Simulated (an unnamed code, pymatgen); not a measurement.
## CdNi2P2: how the pattern answers vacancies on the Ni site 2

```cif
data_sample
_cell_length_a 3.84503
_cell_length_b 3.84503
_cell_length_c 6.11539
_cell_angle_alpha 90.0000
_cell_angle_beta 90.0000
_cell_angle_gamma 120.0000
_space_group_name_H-M_alt 'P-3m1'
_space_group_IT_number 164
loop_
_space_group_symop_operation_xyz
  'x,y,z'
  '-x,-y,-z'
  '-y,x-y,z'
  'y,-x+y,-z'
  '-x+y,-x,z'
  'x-y,x,-z'
  'y,x,-z'
  '-y,-x,z'
  'x-y,-y,-z'
  '-x+y,y,z'
  '-x,-x+y,-z'
  'x,x-y,z'
loop_
_atom_site_label
_atom_site_type_symbol
_atom_site_fract_x
_atom_site_fract_y
_atom_site_fract_z
_atom_site_occupancy
  Cd1 Cd 0.000000 0.000000 0.000000 1
  Ni1 Ni 0.333333 0.666667 0.64728 1
  P1 P 0.333333 0.666667 0.28770 1
```

A made-up structure: cell and coordinates come from a PBE relaxation of a made-up starting structure.

Simulated with pymatgen: kinematic powder X-ray diffraction, neutral independent atoms without anomalous dispersion, Lorentz-polarisation factor of an unpolarised beam without monochromator; no thermal factor. In this Laue class inequivalent planes fall at the same angle; a line is named by one strong member, which may differ between radiations.

Radiation: Co Kα (mean) X-rays, λ = 1.79026 Å; lines of intensity 0.1 or more. Sites are counted in the order of the table. The series: vacancies on the Ni site 2. At x = 0.2 the mixed sites hold 0.8 Ni (multiplicity 2), and the other members scale with x.

The cell is held, so positions stay and only intensities move (strongest line of each pattern = 100).

| 2θ (°) | hkl | x = 0 | 0.02 | 0.2 |
| --- | --- | --- | --- | --- |
| 16.83 | 001 | 1.3 | 1.6 | 5.2 |
| 31.19 | 100 | 0.8 | 0.9 | 2.7 |
| 34.05 | 002 | 0.3 | 0.4 | 0.7 |
| 35.65 | 101 | 100.0 | 100.0 | 100.0 |
| 46.84 | 012 | 55.2 | 55.2 | 54.9 |
| 52.09 | 003 | 15.6 | 15.5 | 14.8 |
| 55.50 | 110 | 47.0 | 46.9 | 45.1 |
| 58.43 | 111 | 0.5 | 0.5 | 1.5 |
| 61.98 | 103 | 5.4 | 5.5 | 6.0 |
| 65.05 | 200 | 0.1 | 0.1 | 0.4 |
| 66.73 | 112 | 0.4 | 0.4 | 0.8 |
| 67.72 | 021 | 15.2 | 15.2 | 15.2 |
| 71.68 | 004 | 0.1 | 0.1 | 0.3 |
| 75.49 | 202 | 13.1 | 13.1 | 13.1 |
| 79.58 | 113 | 26.5 | 26.4 | 25.3 |
| 80.22 | 104 | 8.1 | 8.1 | 7.9 |
| 87.92 | 023 | 2.1 | 2.2 | 2.4 |

Among lines that reach an intensity of 2 and stay in both lists, at x = 0.2 001 rises most in proportion (1.3 to 5.2) and 003 falls most (15.6 to 14.8). Each list is scaled to its own strongest line, so a change of that line moves all others; ratios of lines are what counts.

**Question.** A further sample has I(001) = 3.92 and I(003) = 15.05. What is x?

The ratio I(001)/I(003) runs 0.085 at 0, 0.102 at 0.02, 0.349 at 0.2. The sample's 0.260 interpolates to 0.157 on a logarithmic scale of the ratio; the value used was 0.15.

Wall times in the study that this comes from, which may hold more runs than are used here (CdNi2P2), all on 4 threads of AMD EPYC 9B14 (Zen 4), shared host:

| program | run | level | atoms | k-mesh | cutoff | runs | wall time |
| --- | --- | --- | --- | --- | --- | --- | --- |
| pymatgen | X-ray powder pattern | – | – | – | – | 4 | 1.1 s each |
| unnamed code | cell relaxation | PBE, spin-polarised | 5 | 8×8×4 | 420 eV | 1 | 28 s |

[Logs are printed without paths, hosts, clocks, repeated set-up lines and the standing remarks that a program may print on its own settings, such as how far it seeks lower states.]

[A formula made up here can match a known compound.]
